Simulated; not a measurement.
# Simulated STM of W(100)-(3x1)-Li, hollow site

Aim: Tersoff-Hamann images and vacuum spectra of W(100)-(3x1)-Li, hollow site.

Method: plane-wave DFT, PBE, built-in PAW, in the first sound run; inputs show where later runs differ.

Most raw output is cut from this account.

## (1) Set-up

The cell holds 16 atoms: 15 W and 1 Li. Its edges and angles: a = 9.480 Å, b = 3.160 Å, c = 25.257 Å, α = 90.0°, β = 90.0°, γ = 90.0°. Vacuum lies along c.

## (2) Relaxing the slab

The structure is relaxed first, because levels and dipoles at a surface follow the positions of the outer atoms.

input.yaml reads:

```yaml
crystal:
  lattice:
    - [9.48, 0.0, 0.0]
    - [0.0, 3.16, 0.0]
    - [0.0, 0.0, 25.2574209661]
  atoms:
    - { symbol: W, position: [0.0, 0.0, 0.3365347559] }
    - { symbol: W, position: [0.33333333, 0.0, 0.3365347559] }
    - { symbol: W, position: [0.66666667, 0.0, 0.3365347559] }
    - { symbol: W, position: [0.16666667, 0.5, 0.3990906282] }
    - { symbol: W, position: [0.5, 0.5, 0.3990906282] }
    - { symbol: W, position: [0.83333333, 0.5, 0.3990906282] }
    - { symbol: W, position: [0.0, 0.0, 0.4616465005] }
    - { symbol: W, position: [0.33333333, 0.0, 0.4616465005] }
    - { symbol: W, position: [0.66666667, 0.0, 0.4616465005] }
    - { symbol: W, position: [0.16666667, 0.5, 0.5242023728] }
    - { symbol: W, position: [0.5, 0.5, 0.5242023728] }
    - { symbol: W, position: [0.83333333, 0.5, 0.5242023728] }
    - { symbol: W, position: [0.0, 0.0, 0.586758245] }
    - { symbol: W, position: [0.33333333, 0.0, 0.586758245] }
    - { symbol: W, position: [0.66666667, 0.0, 0.586758245] }
    - { symbol: Li, position: [0.1666666667, 0.5, 0.6634652441] }
kpoints:
  mp_grid: { grid: [3, 9, 1] }
hamiltonian:
  xc: pbe
scf:
  occupations: { method: fermi_dirac, width: 0.1 }
  convergence: { dr2_threshold: 1.0e-08 }
efield:
  axis: 3
  dipole_correction: true
  ramp_position: 0.97
  ramp_width: 0.06
relax:
  f_tol: 0.015
  max_steps: 90
  constraints: [{ sites: [0, 1, 2, 3, 4, 5] }]
output:
  write_potential: true
  write_density: true
  volumetric_format: npy
```

On the command line:

```bash
$ dft run input.yaml --threads 4 --pin off --max-ram 6144MiB --backend cpu --events-out ev --progress --plain --runs-dir out
```

Wall time 2.8 min (4 threads of Intel Xeon Platinum 8488C (Sapphire Rapids), shared host); peak memory 2.3 GiB; 11 min of CPU time.

Step by step:

| step | energy less that of the first step (eV) | largest force component (eV/Å) |
| --- | --- | --- |
| 1 | 0.0000 | 1.3730 |
| 2 | 0.3424 | 2.6701 |
| 3 | -0.2576 | 0.2286 |
| 4 | -0.2782 | 0.1459 |
| 5 | -0.2890 | 0.1364 |
| 6 | -0.2881 | 0.1799 |
| 7 | -0.2935 | 0.0357 |
| 8 | -0.2940 | 0.0483 |
| 9 | -0.2941 | 0.0071 |

Relaxation steps 2, 6 were tried and not accepted.

Forces are held to the 4 operations that the run works with; a distortion that breaks them can't arise in this run.

The atoms that moved most (Å):

| atom | dx | dy | dz | length |
| --- | --- | --- | --- | --- |
| Li16 | 0.000 | 0.000 | -0.303 | 0.303 |
| W14 | 0.099 | 0.000 | -0.062 | 0.117 |
| W13 | -0.099 | 0.000 | -0.062 | 0.117 |
| W10 | 0.000 | 0.000 | 0.099 | 0.099 |
| W15 | 0.000 | 0.000 | -0.080 | 0.080 |
| W11 | 0.008 | 0.000 | 0.033 | 0.034 |
| W12 | -0.008 | 0.000 | 0.033 | 0.034 |
| W7 | 0.011 | 0.000 | 0.011 | 0.016 |

Numbers from this step:

```yaml
energy_at_zero_smearing: -155962.3168 eV
work_function_upper_face: 3.646 eV
work_function_lower_face: 4.239 eV
dipole_along_the_normal: 0.09830 e·Å
step_between_the_vacuum_levels: -0.5938 eV
```

The relaxation took 9 steps and lowered the energy by 0.29 eV; the largest force on the free atoms ends at 0.0071 eV/Å.

The work function of the upper face is 3.65 eV.

## (3) Images and spectra

This step: plane-wave DFT, PBE, built-in PAW; Tersoff-Hamann images.

In the Tersoff-Hamann model the current follows the density of the states between the Fermi level and the bias, at the tip's place. That density is a faint tail, so the mesh is dense, empty bands are added and converged tightly, and narrow windows give the spectrum.

input.yaml reads:

```yaml
crystal:
  lattice:
    - [9.48, 0.0, 0.0]
    - [0.0, 3.16, 0.0]
    - [0.0, 0.0, 25.2574209661]
  atoms:
    - { symbol: W, position: [1.7e-09, 0.0, 0.3365347559] }
    - { symbol: W, position: [0.3333333317, 0.0, 0.3365347559] }
    - { symbol: W, position: [0.6666666667, 0.0, 0.3365347559] }
    - { symbol: W, position: [0.1666666667, 0.5, 0.3990906282] }
    - { symbol: W, position: [0.5000000017, 0.5, 0.3990906282] }
    - { symbol: W, position: [0.8333333317, 0.5, 0.3990906282] }
    - { symbol: W, position: [0.0011835547, 0.0, 0.4620805617] }
    - { symbol: W, position: [0.3321497787, 0.0, 0.4620805617] }
    - { symbol: W, position: [0.6666666667, 0.0, 0.4612952144] }
    - { symbol: W, position: [0.1666666667, 0.5, 0.5281399212] }
    - { symbol: W, position: [0.5008865489, 0.5, 0.5255079855] }
    - { symbol: W, position: [0.8324467844, 0.5, 0.5255079855] }
    - { symbol: W, position: [-0.0103963297, 0.0, 0.5842889276] }
    - { symbol: W, position: [0.343729663, 0.0, 0.5842889276] }
    - { symbol: W, position: [0.6666666667, 0.0, 0.5836091289] }
    - { symbol: Li, position: [0.1666666667, 0.5, 0.6514865798] }
kpoints:
  mp_grid: { grid: [8, 20, 1] }
hamiltonian:
  xc: pbe
scf:
  occupations: { method: fermi_dirac, width: 0.05 }
  convergence: { dr2_threshold: 1.0e-09 }
  n_extra_bands: 31
efield:
  axis: 3
  dipole_correction: true
  ramp_position: 0.97
  ramp_width: 0.06
output:
  band_densities:
    - { e_range: [-0.05, 0] }
    - { e_range: [-0.4, 0] }
    - { e_range: [-1.2, 0] }
    - { e_range: [0, 0.05] }
    - { e_range: [0, 0.4] }
    - { e_range: [0, 1.2] }
    - { e_range: [-2.0, -1.8] }
    - { e_range: [-1.8, -1.6] }
    - { e_range: [-1.6, -1.4] }
    - { e_range: [-1.4, -1.2] }
    - { e_range: [-1.2, -1.0] }
    - { e_range: [-1.0, -0.8] }
    - { e_range: [-0.8, -0.6] }
    - { e_range: [-0.6, -0.4] }
    - { e_range: [-0.4, -0.2] }
    - { e_range: [-0.2, 0.0] }
    - { e_range: [0.0, 0.2] }
    - { e_range: [0.2, 0.4] }
    - { e_range: [0.4, 0.6] }
    - { e_range: [0.6, 0.8] }
    - { e_range: [0.8, 1.0] }
    - { e_range: [1.0, 1.2] }
    - { e_range: [1.2, 1.4] }
    - { e_range: [1.4, 1.6] }
    - { e_range: [1.6, 1.8] }
    - { e_range: [1.8, 2.0] }
  band_residual_tolerance: 0.0001
  dos: { projected: true, e_range: [-5, 4] }
  write_potential: true
  write_density: true
  volumetric_format: npy
```

The job ended after 3.6 min (4 threads; peak memory 4.6 GiB; 14 min of CPU time).

This step gave:

```yaml
energy_at_zero_smearing: -155962.3251 eV
work_function_upper_face: 3.653 eV
work_function_lower_face: 4.228 eV
dipole_along_the_normal: 0.09514 e·Å
decay_constant_at_minus_0p05_v: 1.018 Å⁻¹
decay_constant_at_minus_0p4_v: 1.046 Å⁻¹
decay_constant_at_minus_1p2_v: 1.061 Å⁻¹
decay_constant_at_plus_0p05_v: 1.008 Å⁻¹
decay_constant_at_plus_0p4_v: 0.9957 Å⁻¹
decay_constant_at_plus_1p2_v: 0.9446 Å⁻¹
step_between_the_vacuum_levels: -0.5747 eV
```

Tip height over the top atom over a1 and a2. Constant current at the density 2.244e-05 e/Å^3, sample bias +0.4 V.

Ten even steps from '_' (3.01 Å) to '@' (3.79 Å):
```
%%@@@@@@@@@@@@%%##++==::..________..--==**##
%%@@@@@@@@@@@@%%##++==::..________..--==**##
%%@@@@@@@@@@@@%%##++==::..________..--==**##
%%%%@@@@@@@@@@%%##++==::..________..--==**##
%%%%@@@@@@@@@@%%##++==::..________..--==**##
%%%%@@@@@@@@%%%%##++==::..________..--==**##
%%%%@@@@@@@@%%%%**++==::..________..--==**##
##%%@@@@@@@@%%%%**++==::..________..--==**##
##%%@@@@@@@@%%%%**++==::..________..--==**##
##%%@@@@@@@@%%%%**++==::..________..--==**##
##%%@@@@@@@@%%%%**++--::..________..--==**##
##%%@@@@@@@@%%%%**++--::..________..--==**##
##%%@@@@@@@@%%%%**++--::..________..--==**##
##%%@@@@@@@@%%%%**++==::..________..--==**##
##%%@@@@@@@@%%%%**++==::..________..--==**##
##%%@@@@@@@@%%%%**++==::..________..--==**##
%%%%@@@@@@@@%%%%**++==::..________..--==**##
%%%%@@@@@@@@%%%%##++==::..________..--==**##
%%%%@@@@@@@@@@%%##++==::..________..--==**##
%%%%@@@@@@@@@@%%##++==::..________..--==**##
%%@@@@@@@@@@@@%%##++==::..________..--==**##
%%@@@@@@@@@@@@%%##++==::..________..--==**##
%%@@@@@@@@@@@@%%##++==::..________..--==**##
%%@@@@@@@@@@@@%%##++==::..________..--==**##
```
Columns: a1 from 0 to 0.984; rows upwards: a2 from 0 to 0.958.

Tip height over the top atom over a1 and a2. Constant current at the density 2.508e-06 e/Å^3, sample bias -0.05 V.

Ten even steps from '_' (3.11 Å) to '@' (3.76 Å):
```
##%%@@@@@@@@%%##**==--..__________..::==++##
##%%@@@@@@@@%%##**==--..__________..::==++##
##%%@@@@@@@@%%##**==--..__________..::==++##
##%%@@@@@@@@%%##**++--..__________..::==++##
##%%@@@@@@@@%%##**++--::__________..::==++##
##%%@@@@@@@@%%##**++--::__________..::==++##
##%%@@@@@@@@%%##**++--::..________..::==++##
##%%@@@@@@@@%%##**++--::..________..::==++##
##%%@@@@@@@@%%##**++--::..________..::==**##
##%%@@@@@@@@%%##**++--::..________..::==**##
##%%@@@@@@@@%%##**++--::..________..::==**##
##%%@@@@@@@@%%##**++--::..________..::==**##
##%%@@@@@@@@%%##**++--::..________..::==**##
##%%@@@@@@@@%%##**++--::..________..::==**##
##%%@@@@@@@@%%##**++--::..________..::==**##
##%%@@@@@@@@%%##**++--::..________..::==++##
##%%@@@@@@@@%%##**++--::..________..::==++##
##%%@@@@@@@@%%##**++--::__________..::==++##
##%%@@@@@@@@%%##**++--::__________..::==++##
##%%@@@@@@@@%%##**++--..__________..::==++##
##%%@@@@@@@@%%##**==--..__________..::==++##
##%%@@@@@@@@%%##**==--..__________..::==++##
##%%@@@@@@@@%%##**==--..__________..::==++##
##%%@@@@@@@@@@##**==--..__________..::==++##
```
Columns: a1 from 0 to 0.984; rows upwards: a2 from 0 to 0.958.

Tip height over the top atom over a1 and a2. Constant current at the density 2.262e-05 e/Å^3, sample bias -0.4 V.

Ten even steps from '_' (2.93 Å) to '@' (3.83 Å):
```
##%%@@@@@@@@@@%%**++--::..________..--==**##
##%%@@@@@@@@@@%%**++--::..________..--==**##
##%%@@@@@@@@%%%%**++--::..________..--==**##
##%%@@@@@@@@%%%%**++--::..________..--==**##
##%%@@@@@@@@%%##**++--::..________..--==**##
##%%@@@@@@@@%%##**++--::..________..--==**##
##%%@@@@@@@@%%##**++--::..________..--==**##
##%%@@@@@@@@%%##**++--::..________..--==**##
##%%@@@@@@@@%%##**++--::..________..--==**##
##%%@@@@@@@@%%##**++--::..________..--==**##
##%%@@@@@@@@%%##**++--::..________..--==**##
##%%@@@@@@@@%%##**++--::..________..--==**##
##%%@@@@@@@@%%##**++--::..________..--==**##
##%%@@@@@@@@%%##**++--::..________..--==**##
##%%@@@@@@@@%%##**++--::..________..--==**##
##%%@@@@@@@@%%##**++--::..________..--==**##
##%%@@@@@@@@%%##**++--::..________..--==**##
##%%@@@@@@@@%%##**++--::..________..--==**##
##%%@@@@@@@@%%##**++--::..________..--==**##
##%%@@@@@@@@%%%%**++--::..________..--==**##
##%%@@@@@@@@%%%%**++--::..________..--==**##
##%%@@@@@@@@@@%%**++--::..________..--==**##
##%%@@@@@@@@@@%%**++--::..________..--==**##
##%%@@@@@@@@@@%%**++--::..________..--==**##
```
Columns: a1 from 0 to 0.984; rows upwards: a2 from 0 to 0.958.

Tip height over the top atom over a1 and a2. Constant current at the density 5.494e-05 e/Å^3, sample bias -1.2 V.

Ten even steps from '0' (2.92 Å) to '9' (3.84 Å):
```
7899998765321000012457
7899998765321000012457
7899998765321000012457
7899998765321000012457
7899998765321000012457
7899998765321000012457
7899998765321000012457
7899998765321000012457
7899998765321000012457
7899998765321000012457
7899998765321000012457
7899998765321000012457
7899998765321000012457
7899998765321000012457
7899998765321000012457
7899998765321000012457
7899998765321000012457
7899998765321000012457
7899998765321000012457
7899998765321000012457
7899998765321000012457
7899998765321000012457
7899998765321000012457
7899998765321000012457
```
Columns: a1 from 0 to 0.984; rows upwards: a2 from 0 to 0.958.

Density over a1 and a2. Constant height 3.5 Å over the top atom, sample bias +0.4 V.

Values in units of 1e-5 e/Å³, 12 rows by 16 columns, each cell a mean:
```
3.1 3.7 4.0 4.0 3.6 3.0 2.3 1.7 1.2 1.0 0.9 1.0 1.1 1.5 2.1 2.7
3.1 3.6 3.9 3.9 3.6 3.0 2.3 1.7 1.2 1.0 0.9 1.0 1.1 1.5 2.1 2.7
3.1 3.6 3.9 3.8 3.5 3.0 2.3 1.7 1.2 1.0 0.9 1.0 1.1 1.5 2.0 2.7
3.0 3.5 3.8 3.8 3.5 2.9 2.3 1.7 1.2 1.0 0.9 0.9 1.1 1.5 2.0 2.6
3.0 3.5 3.7 3.7 3.4 2.9 2.3 1.7 1.2 1.0 0.9 0.9 1.1 1.5 2.0 2.6
3.0 3.4 3.7 3.7 3.4 2.9 2.3 1.7 1.2 1.0 0.9 0.9 1.1 1.5 2.0 2.6
3.0 3.4 3.7 3.7 3.4 2.9 2.3 1.7 1.2 1.0 0.9 0.9 1.1 1.5 2.0 2.6
3.0 3.5 3.7 3.7 3.5 2.9 2.3 1.7 1.2 1.0 0.9 0.9 1.1 1.5 2.0 2.6
3.1 3.5 3.8 3.8 3.5 2.9 2.3 1.7 1.2 1.0 0.9 1.0 1.1 1.5 2.0 2.6
3.1 3.6 3.9 3.9 3.6 3.0 2.3 1.7 1.2 1.0 0.9 1.0 1.1 1.5 2.1 2.7
3.1 3.7 4.0 4.0 3.6 3.0 2.3 1.7 1.2 1.0 0.9 1.0 1.1 1.5 2.1 2.7
3.1 3.7 4.0 4.0 3.7 3.0 2.3 1.7 1.2 1.0 0.9 1.0 1.1 1.5 2.1 2.7
```
Columns: a1 from 0 to 0.984; rows upwards: a2 from 0 to 0.958.

Local density of states 4 A over the top atom against energy, zero at the Fermi level; values in e/(Å³ eV):

| energy (eV) | mean over the cell | over Li (atom 16) | over W (atom 13) |
| --- | --- | --- | --- |
| -1.90 | 8.4e-7 | 1.9e-6 | 1.2e-6 |
| -1.70 | 2.3e-6 | 4.9e-6 | 3.1e-6 |
| -1.50 | 1.8e-6 | 3.4e-6 | 2.5e-6 |
| -1.30 | 1.9e-6 | 3.9e-6 | 2.5e-6 |
| -1.10 | 3.6e-6 | 8.4e-6 | 5.0e-6 |
| -0.90 | 2.0e-5 | 4.5e-5 | 2.8e-5 |
| -0.70 | 2.0e-5 | 3.4e-5 | 2.4e-5 |
| -0.50 | 1.2e-5 | 2.5e-5 | 1.6e-5 |
| -0.30 | 2.2e-5 | 4.1e-5 | 2.9e-5 |
| -0.10 | 1.8e-5 | 3.2e-5 | 2.4e-5 |
| -0.03 | 1.8e-5 | 2.9e-5 | 2.3e-5 |
| 0.03 | 1.7e-5 | 3.2e-5 | 2.3e-5 |
| 0.10 | 1.6e-5 | 2.4e-5 | 2.0e-5 |
| 0.30 | 2.6e-5 | 4.4e-5 | 3.5e-5 |
| 0.50 | 2.6e-5 | 4.7e-5 | 3.8e-5 |
| 0.70 | 3.0e-5 | 3.8e-5 | 4.7e-5 |
| 0.90 | 7.6e-5 | 1.6e-4 | 1.1e-4 |
| 1.10 | 3.5e-5 | 7.1e-5 | 5.1e-5 |
| 1.30 | 5.6e-5 | 1.3e-4 | 7.4e-5 |
| 1.50 | 3.2e-5 | 6.8e-5 | 4.0e-5 |
| 1.70 | 1.9e-5 | 4.1e-5 | 2.6e-5 |
| 1.90 | 3.2e-5 | 7.4e-5 | 4.4e-5 |

States from 0 to 0.05 eV. Table of planar mean of the window's density by height over the top atom:

| height over the top atom (Å) | planar mean of the window's density (e/Å³) |
| --- | --- |
| 1.50 | 1.1e-4 |
| 1.75 | 6.7e-5 |
| 2.00 | 4.3e-5 |
| 2.25 | 2.7e-5 |
| 2.50 | 1.7e-5 |
| 2.75 | 1.0e-5 |
| 3.00 | 6.3e-6 |
| 3.25 | 3.9e-6 |
| 3.50 | 2.4e-6 |
| 3.75 | 1.4e-6 |
| 4.00 | 8.7e-7 |
| 4.25 | 5.2e-7 |
| 4.50 | 3.1e-7 |
| 4.75 | 1.9e-7 |
| 5.00 | 1.1e-7 |
| 5.25 | 6.7e-8 |
| 5.50 | 4.0e-8 |
| 5.75 | 2.4e-8 |
| 6.00 | 1.4e-8 |
| 6.25 | 8.3e-9 |
| 6.50 | 4.9e-9 |
| 6.75 | 2.9e-9 |
| 7.00 | 1.7e-9 |

Projected DOS per atom over height of the atomic layer and energy from the Fermi level. Layers: W3 W3 W3 W3 W3 Li from below.

Values in states/eV, 22 rows by 6 columns, each cell a mean:
```
0.59 1.01 1.34 0.98 0.71 0.45
0.57 0.95 1.22 1.13 0.81 0.24
0.86 1.17 1.28 1.29 1.03 0.07
1.60 1.15 1.00 0.99 0.99 0.05
1.79 1.00 1.20 0.90 1.30 0.11
1.57 0.65 1.07 0.46 1.14 0.24
1.07 0.46 0.68 0.47 1.03 0.17
1.58 0.41 0.53 0.38 1.38 0.20
2.21 0.40 0.52 0.44 1.79 0.28
2.12 0.66 0.54 0.63 1.95 0.28
0.95 0.61 0.28 0.63 1.30 0.36
1.05 0.73 0.62 0.68 0.92 0.15
1.27 0.94 1.04 0.92 1.24 0.15
1.20 0.92 1.20 0.88 1.19 0.14
1.63 1.29 1.47 1.24 1.58 0.05
1.17 1.38 1.11 1.38 1.12 0.02
0.95 1.73 1.41 1.90 1.18 0.02
0.36 0.71 0.58 0.63 0.36 0.03
0.68 1.15 0.85 1.08 0.66 0.04
1.34 1.56 1.29 1.41 1.12 0.05
0.45 0.64 0.76 0.86 0.83 0.06
0.38 0.70 1.02 0.75 0.45 0.05
```
Columns: height of the atomic layer (Å) from 8.5 to 16.5 (not evenly spaced); rows upwards: energy from the Fermi level (eV) from -4.97 to 2.94.

Band density in the ca plane at fractional y = 0.500, with atoms of W and Li within 0.2 Å of it.

Ten steps, logarithmic in the rise over the least value, from '0' (0.00 × 1e-3 Å⁻³) to '9' (6.10 × 1e-3 Å⁻³), each cell a mean:
```
99977776666666667667899886543210000000000000
89888888777777888777888876532110000000000000
77777889977888999876677665432100000000000000
77775898867888888975566654322100000000000000
77776899977778898975566654321100000000000000
78887889977777898876677654321100000000000000
88887777666776777666788765321100000000000000
88876665566666665446888765321100000000000000
88877666666666666556788765321100000000000000
88887888877777788766777664321100000000000000
77777899987777899976666654321100000000000000
77765898967788888975556554321100000000000000
77777899977888998876666655432100000000000000
88888889877778899877777765432110000000000000
99887777666777777767899876543210000000000000
99976666566666666667999987643210000000000000
99976666667776666677999987653210000000000000
89877788777777777777889887643211000000000000
78776789877888999887777776543211000000000000
77764798867788998986555476333211000000000000
77765788877888999986666676433211000000000000
88876788877777898877788876543211000000000000
99976677777777667777899987653210000000000000
99976666566666666667999987643210000000000000
```
Columns run along c (16.0 Å, from fractional 0.30 to 0.93 of the cell), rows up along a (9.5 Å). Atoms in or near the plane, at fractional coordinates: W at (0.40, 0.17), W at (0.40, 0.50), W at (0.40, 0.83), W at (0.53, 0.17), W at (0.53, 0.50), W at (0.53, 0.83), Li at (0.65, 0.17).

(Part 1 of 2 ends here.)

[Logs are printed without paths, hosts, clocks, repeated set-up lines and the standing remarks that a program may print on its own settings, such as how far it seeks lower states.]

[Hosts, paths, dates, database ids (printed as entryN), source tags and the programs' standing remarks are cut or masked in the printed files.]
